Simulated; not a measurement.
# Simulated STM of Fe(110)-(rectangular two-atom cell)-Br, longbridge site, part 3 of 4

What would an STM show on Fe(110)-(rectangular two-atom cell)-Br, longbridge site at several biases?

Plane-wave DFT, PBE, built-in PAW (the session's first sound run).

So far, work function, upper face (eV): step 2 (relaxation) 4.21.

### Step 3. Images and spectra (continued)

Level of this step: plane-wave DFT, PBE, built-in PAW; Tersoff-Hamann images.

Band density in the ca plane at fractional y = 0.000, with atoms of Fe and Br within 0.2 Å of it.

Ten steps, logarithmic in the rise over the least value, from '0' (0.00 Å⁻³) to '9' (0.46 Å⁻³), each cell a mean:
```
24797321111247963211111221221111111111111111
23454211111114631111111222221111111111111111
23332212222112221112211112111111111111111111
23332222552111111124421111111111111111111111
23322235885311111248742111111111111111111111
23322236996321111259853111111111111111111111
23322223773211111226632111111111111111111111
23332222332112211113321111111111111111111111
23443211221113421112211122211111111111111111
23675221111225752211111222221111111111111111
24898421111258984211111210121111111111111111
```
Columns run along c (16.0 Å, from fractional 0.30 to 0.93 of the cell), rows up along a (4.1 Å). Atoms in or near the plane, at fractional coordinates: Fe at (0.34, 0.00), Fe at (0.42, 0.50), Fe at (0.50, 0.00), Fe at (0.58, 0.50), Br at (0.65, 0.00).

Band density in the ca plane at fractional y = 0.000, with atoms of Fe and Br within 0.2 Å of it.

Values in units of 1e-1 Å⁻³, 6 rows by 16 columns, each cell a mean:
```
1.1 4.7 0.2 0.2 1.1 4.4 0.2 0.1 0.1 0.1 0.1 0.0 0.0 0.0 0.0 0.0
0.4 0.4 0.2 0.5 0.2 0.3 0.1 0.4 0.1 0.1 0.0 0.0 0.0 0.0 0.0 0.0
0.3 0.2 2.1 8.7 0.3 0.1 1.5 6.4 0.2 0.0 0.0 0.0 0.0 0.0 0.0 0.0
0.3 0.2 1.2 5.1 0.2 0.1 0.8 3.7 0.1 0.0 0.0 0.0 0.0 0.0 0.0 0.0
0.4 0.7 0.1 0.3 0.2 0.6 0.1 0.2 0.1 0.1 0.0 0.0 0.0 0.0 0.0 0.0
1.7 8.1 0.3 0.2 2.0 7.6 0.2 0.0 0.1 0.1 0.1 0.0 0.0 0.0 0.0 0.0
```
Columns run along c (16.0 Å, from fractional 0.30 to 0.93 of the cell), rows up along a (4.1 Å). Atoms in or near the plane, at fractional coordinates: Fe at (0.34, 0.00), Fe at (0.42, 0.50), Fe at (0.50, 0.00), Fe at (0.58, 0.50), Br at (0.65, 0.00).

By hand: a state at energy E under a flat barrier decays with κ = 0.512 √(barrier in eV) Å⁻¹. For the window at +0.2 V the mean barrier is 4.19 − (+0.10) = 4.09 eV, so κ = 1.04 Å⁻¹ for states at the zone centre; the fit gives 1.14 Å⁻¹. It is larger, as for states with momentum along the surface, which decay faster.

Over the biases and setpoints the corrugation runs from 0.11 to 0.50 Å.

### Step 4. Another functional: hamiltonian.xc = "r2scan"

This step: plane-wave DFT, r2SCAN, built-in PAW; Tersoff-Hamann images, but for the change named below.

The geometry is kept and the functional is r2SCAN; other changes against the main runs: but for the change named below files and cutoff 420 → 500.

input.yaml reads:

```yaml
crystal:
  lattice:
    - [4.058792924, 0.0, 0.0]
    - [0.0, 2.87, 0.0]
    - [0.0, 0.0, 25.2201347418]
  atoms:
    - { symbol: Fe, position: [0.0, 0.0, 0.3370322993], spin: 2.5 }
    - { symbol: Fe, position: [0.5, 0.5, 0.3370322993], spin: 2.5 }
    - { symbol: Fe, position: [0.0, 0.5, 0.4174996117], spin: 2.5 }
    - { symbol: Fe, position: [0.5, 0.0, 0.4174996117], spin: 2.5 }
    - { symbol: Fe, position: [0.0, 0.0, 0.4966331637], spin: 2.5 }
    - { symbol: Fe, position: [0.5, 0.5, 0.4972835876], spin: 2.5 }
    - { symbol: Fe, position: [0.0, 0.5, 0.5747668014], spin: 2.5 }
    - { symbol: Fe, position: [0.5, 0.0, 0.5770910656], spin: 2.5 }
    - { symbol: Br, position: [0.0, 0.0, 0.654163292] }
magnetization:
  spin_polarized: true
kpoints:
  mp_grid: { grid: [16, 20, 1] }
hamiltonian:
  xc: r2scan
scf:
  occupations: { method: fermi_dirac, width: 0.05 }
  convergence: { dr2_threshold: 1.0e-09 }
  n_extra_bands: 20
efield:
  axis: 3
  dipole_correction: true
  ramp_position: 0.97
  ramp_width: 0.06
output:
  band_densities: [{ e_range: [-0.7, 0] }, { e_range: [0, 0.7] }]
  write_potential: true
  write_density: true
  volumetric_format: npy
```

Run with:

```console
$ dft run input.yaml --threads 8 --pin off --max-ram 12288MiB --backend cpu --events-out ev --progress --plain --runs-dir out
```

Numbers of over 12 decimals in the logs are rounded to 6 here.

Output:

```text
[...]
Crystal: 9 atoms, lattice volume = 293.783 Å³
Basis set: ecut = 500 eV, 7479 PW (Γ), exchange–correlation on 120×96×768 points (64 copies of the dense FFT grid, shifted against one another)
Bands: 88, of which v1, the nominal top of the filled ones, is band 68 counted from 1 (67 counted from 0)
Symmetry: 4 space group operations
k-points: 99 of 320
[...]
Starting moments: Σ|m| = 20 μB on 8 of 9 sites
[...]
SCF iter   1: F=—  HF=-38673.567800 eV  |F-HF|=—  |Δ(HF+E_count)|=         —  Δρ=4.92e-2 (↑2.02e-2 ↓4.92e-2)  dr2=3.34e1  dr2_τ=8.22e-2  dr2_m=2.66e0  M=20.796 μB ∫|m|=21.214 μB  β_m=1.00  ethr=3.10e-3  p=-0.000 e·Å  D=-3.52e-7 V/Å  ΔV_dip=0.00 eV  dr2_dipole=4.30e0  V_vac-E_F(+/−)=7.47/7.47 eV  ⟨swp⟩=10.3  Hψ=92555  notcnv=0  defer=112
[...]
SCF iter  26: F=-38678.048778 eV  HF=-38678.048778 eV  |F-HF|=5.89e-10  |Δ(HF+E_count)|=  6.55e-11  Δρ=1.80e-7 (↑4.63e-8 ↓1.80e-7)  dr2=4.22e-10  dr2_τ=7.98e-13  dr2_m=1.45e-11  M=22.068 μB ∫|m|=24.361 μB  ethr=1.00e-12  p=0.035 e·Å  D=2.13e-2 V/Å  ΔV_dip=-0.54 eV  dr2_dipole=7.81e-11  V_vac-E_F(+/−)=4.35/4.88 eV  ⟨swp⟩=4.6  Hψ=45030  notcnv=0
SCF 1 converged in 26 iterations: F = -38678.048778 eV  dr2 = 4.22e-10
[...]
this state was not tested for a lower state beside it, because the mixer in use, unlike msr1, does not test its closes by its own steps (another_mixer; see scf.mixing.algorithm and scf.lower_state_search)
[...]
SCF converged after 26 iterations
an eigenvalue changed by more than its tolerance at an iteration that met the thresholds in force, so the SCF went on 2 times, its first undamped step at iteration 23: the last check found none over its tolerance
Magnetization: 22.0682 μB (78.5341 up, 56.4659 down)
Absolute magnetization: 24.3651 μB (∫|ρ↑−ρ↓|, with the PAW one-centre terms)
[...]
Per-site moments (μB) at R_I (Å): [(2.967841, 1.025266), (2.964171, 1.025266), (2.776799, 1.013968), (2.800402, 1.019470), (2.748859, 1.005541), (2.795132, 1.019470), (2.812367, 1.005541), (2.980241, 1.019669), (0.101023, 1.016190)]
Free energy (F): -38678.048778 eV
[...]
Internal energy: -38677.991892 eV  (E = F + TS)
E sigma→0 (E₀):  -38678.020335 eV
Entropy (-TS):   -0.056885 eV (-6.321 meV/atom)
Fermi energy:    3.630162 eV
Dipole field:    D = 0.021252 V/Å  (p = 0.034503 e·Å, saw-weighted, corrected)
Work function:   Φ+ = 4.3488 eV   Φ− = 4.8848 eV
[...]
--- Band table (eV; the first three rows and the last of 198) ---
  k-point 0 ↑: bands = [... 64 lower, 1.5478, 1.6202, 1.6929, 1.7352, 1.7933, 1.8177, 1.8579, 2.3384, ... 16 higher]
  k-point 1 ↑: bands = [... 64 lower, 1.5330, 1.6288, 1.6981, 1.7168, 1.7263, 1.8180, 1.9821, 2.3168, ... 16 higher]
  k-point 2 ↑: bands = [... 64 lower, 1.5345, 1.6553, 1.7016, 1.7027, 1.7164, 1.8187, 1.9721, 2.2627, ... 16 higher]
  k-point 98 ↓: bands = [... 64 lower, 5.9257, 5.9322, 5.9474, 6.0288, 6.2637, 6.2818, 6.3504, 6.3671, ... 16 higher]
--- Band densities, each state counted as filled ---
  window                                       electrons  max residual (eV)  cut levels
  e_range: [-0.7, 0]                 0.965625 + 4.831250             6.6e-6           0
  e_range: [0, 0.7]                  0.843750 + 2.412500             4.9e-4           0
```

It took 16 min on 8 threads of Arm Neoverse N1, shared host; peak memory 6.7 GiB; 2.1 h of CPU time.

Numbers from this step:

```yaml
energy_at_zero_smearing: -38678.0203 eV
total_moment: 22.07 μB
work_function_upper_face: 4.349 eV
work_function_lower_face: 4.885 eV
dipole_along_the_normal: 0.03450 e·Å
decay_constant_at_minus_0p7_v: 1.254 Å⁻¹
decay_constant_at_plus_0p7_v: 1.154 Å⁻¹
step_between_the_vacuum_levels: -0.5360 eV
```

Tip height over the top atom over a1 and a2. Constant current at the density 1.688e-05 e/Å^3, sample bias -0.7 V.

Values in Å, 12 rows by 16 columns, each cell a mean:
```
3.17 3.16 3.13 3.08 3.02 2.95 2.88 2.82 2.81 2.85 2.91 2.98 3.05 3.11 3.15 3.17
3.16 3.15 3.12 3.07 3.01 2.93 2.86 2.81 2.80 2.83 2.90 2.97 3.04 3.09 3.13 3.16
3.14 3.13 3.10 3.05 2.98 2.91 2.84 2.79 2.78 2.81 2.87 2.95 3.01 3.07 3.11 3.14
3.11 3.10 3.07 3.02 2.96 2.88 2.81 2.76 2.75 2.78 2.85 2.92 2.99 3.04 3.08 3.11
3.09 3.07 3.04 2.99 2.93 2.86 2.79 2.74 2.73 2.76 2.82 2.89 2.96 3.02 3.06 3.08
3.08 3.06 3.03 2.98 2.92 2.85 2.78 2.73 2.71 2.75 2.81 2.88 2.95 3.01 3.05 3.07
3.08 3.07 3.03 2.99 2.92 2.85 2.78 2.73 2.72 2.75 2.81 2.88 2.95 3.01 3.05 3.07
3.10 3.09 3.05 3.01 2.94 2.87 2.80 2.75 2.74 2.77 2.83 2.90 2.97 3.03 3.07 3.10
3.13 3.11 3.08 3.03 2.97 2.90 2.83 2.78 2.76 2.80 2.86 2.93 3.00 3.06 3.10 3.12
3.15 3.14 3.11 3.06 3.00 2.92 2.85 2.80 2.79 2.82 2.88 2.96 3.03 3.08 3.12 3.15
3.17 3.16 3.12 3.08 3.01 2.94 2.87 2.82 2.81 2.84 2.90 2.98 3.04 3.10 3.14 3.16
3.18 3.16 3.13 3.08 3.02 2.95 2.88 2.83 2.81 2.85 2.91 2.98 3.05 3.11 3.15 3.17
```
Columns: a1 from 0 to 0.967; rows upwards: a2 from 0 to 0.958.

Tip height over the top atom over a1 and a2. Constant current at the density 2.027e-05 e/Å^3, sample bias -0.7 V, tip polarisation 0.4 along the up spin.

Ten even steps from '_' (2.66 Å) to '@' (3.20 Å):
```
@@@@@@@@@@%%%%##**++====--::::..::::--====++**##%%%%@@@@@@@@
@@@@@@@@@@%%%%##**++====--::::..::::--====++**##%%%%@@@@@@@@
@@@@@@@@%%%%####**++==----::......::----==++**####%%%%@@@@@@
@@@@@@@@%%%%####**++==--::::......::::--==++**####%%%%@@@@@@
@@@@@@%%%%%%##****++==--::::......::::--==++****##%%%%%%@@@@
@@@@%%%%%%####**++====--::..........::--====++**####%%%%%%@@
%%%%%%%%####****++==--::::....__....::::--==++****####%%%%%%
%%%%%%%%####**++++==--::....______....::--==++++**####%%%%%%
%%%%%%####****++====--::..__________..::--====++****####%%%%
%%%%######****++==----::..__________..::----==++****######%%
##########****++==--::::..__________..::::--==++****########
##########**++++==--::::..__________..::::--==++++**########
##########****++==--::::..__________..::::--==++****########
%%%%######****++==----::..__________..::----==++****######%%
%%%%%%####****++====--::..__________..::--====++****####%%%%
%%%%%%%%####**++++==--::....______....::--==++++**####%%%%%%
%%%%%%%%####****++==--::::....__....::::--==++****####%%%%%%
@@@@%%%%%%####**++====--::..........::--====++**####%%%%%%@@
@@@@@@%%%%%%##****++==--::::......::::--==++****##%%%%%%@@@@
@@@@@@@@%%%%####**++==--::::......::::--==++**####%%%%@@@@@@
@@@@@@@@%%%%####**++==----::......::----==++**####%%%%@@@@@@
@@@@@@@@@@%%%%##**++====--::::..::::--====++**##%%%%@@@@@@@@
@@@@@@@@@@%%%%##**++====--::::..::::--====++**##%%%%@@@@@@@@
@@@@@@@@@@%%%%##**++====--::::::::::--====++**##%%%%@@@@@@@@
```
Columns: a1 from 0 to 0.967; rows upwards: a2 from 0 to 0.958.

Tip height over the top atom over a1 and a2. Constant current at the density 2.275e-05 e/Å^3, sample bias +0.7 V.

Ten even steps from '_' (2.80 Å) to '@' (3.15 Å):
```
@@@@@@@@@@%%####**++====--::::::::::--====++**####%%@@@@@@@@
@@@@@@@@%%%%####**++==----::::::::::----==++**####%%%%@@@@@@
@@@@@@@@%%%%##****++==----::::..::::----==++****##%%%%@@@@@@
@@@@@@%%%%####**++++==--::::......::::--==++++**####%%%%@@@@
%%%%%%%%%%####**++====--::..........::--====++**####%%%%%%%%
%%%%%%%%####**++++==--::::..........::::--==++++**####%%%%%%
%%%%######****++====--::......__......::--====++****######%%
########****++++==--::::....______....::::--==++++****######
######******++====--::....__________....::--====++******####
####******++++==----::....__________....::----==++++******##
**********++++==--::::..______________..::::--==++++********
********++++====--::::..______________..::::--====++++******
**********++++==--::::..______________..::::--==++++********
####******++++==----::....__________....::----==++++******##
######******++====--::....__________....::--====++******####
########****++++==--::::....______....::::--==++++****######
%%%%######****++====--::......__......::--====++****######%%
%%%%%%%%####**++++==--::::..........::::--==++++**####%%%%%%
%%%%%%%%%%####**++====--::..........::--====++**####%%%%%%%%
@@@@@@%%%%####**++++==--::::......::::--==++++**####%%%%@@@@
@@@@@@@@%%%%##****++==----::::..::::----==++****##%%%%@@@@@@
@@@@@@@@%%%%####**++==----::::::::::----==++**####%%%%@@@@@@
@@@@@@@@@@%%####**++====--::::::::::--====++**####%%@@@@@@@@
@@@@@@@@@@%%####**++====--::::::::::--====++**####%%@@@@@@@@
```
Columns: a1 from 0 to 0.967; rows upwards: a2 from 0 to 0.958.

Tip height over the top atom over a1 and a2. Constant current at the density 2.505e-05 e/Å^3, sample bias +0.7 V, tip polarisation 0.4 along the up spin.

Values in Å, 12 rows by 16 columns, each cell a mean:
```
3.17 3.16 3.13 3.09 3.03 2.97 2.91 2.86 2.85 2.88 2.94 3.00 3.06 3.11 3.15 3.17
3.15 3.14 3.11 3.07 3.02 2.95 2.89 2.85 2.84 2.87 2.92 2.98 3.04 3.09 3.13 3.15
3.13 3.11 3.09 3.04 2.99 2.93 2.87 2.83 2.82 2.84 2.90 2.96 3.02 3.07 3.10 3.12
3.09 3.08 3.05 3.01 2.96 2.90 2.84 2.80 2.79 2.82 2.87 2.93 2.98 3.03 3.07 3.09
3.06 3.05 3.02 2.98 2.93 2.87 2.82 2.78 2.77 2.79 2.84 2.90 2.95 3.00 3.03 3.05
3.04 3.03 3.00 2.96 2.91 2.86 2.80 2.77 2.76 2.78 2.83 2.88 2.94 2.98 3.02 3.04
3.05 3.03 3.01 2.97 2.92 2.86 2.81 2.77 2.76 2.78 2.83 2.89 2.94 2.99 3.02 3.04
3.07 3.06 3.03 2.99 2.94 2.88 2.83 2.79 2.78 2.80 2.85 2.91 2.97 3.01 3.05 3.07
3.11 3.10 3.07 3.03 2.97 2.91 2.86 2.81 2.80 2.83 2.88 2.94 3.00 3.05 3.08 3.10
3.14 3.13 3.10 3.06 3.00 2.94 2.88 2.84 2.83 2.86 2.91 2.97 3.03 3.08 3.12 3.14
3.16 3.15 3.12 3.08 3.03 2.96 2.90 2.86 2.85 2.88 2.93 2.99 3.05 3.10 3.14 3.16
3.18 3.16 3.13 3.09 3.04 2.97 2.91 2.87 2.86 2.88 2.94 3.00 3.06 3.11 3.15 3.17
```
Columns: a1 from 0 to 0.967; rows upwards: a2 from 0 to 0.958.

Site moment by atom:

| atom | site moment (μB) |
| --- | --- |
| Fe1 | 2.97 |
| Fe2 | 2.96 |
| Fe3 | 2.78 |
| Fe4 | 2.80 |
| Fe5 | 2.75 |
| Fe6 | 2.80 |
| Fe7 | 2.81 |
| Fe8 | 2.98 |
| Br9 | 0.10 |

The work function comes to 4.35 eV, +0.15 eV from the first level.

[end of part 3 of 4]

[Logs are printed without paths, hosts, clocks, repeated set-up lines and the standing remarks that a program may print on its own settings, such as how far it seeks lower states.]

[Hosts, paths, dates, database ids (printed as entryN), source tags and the programs' standing remarks are cut or masked in the printed files.]
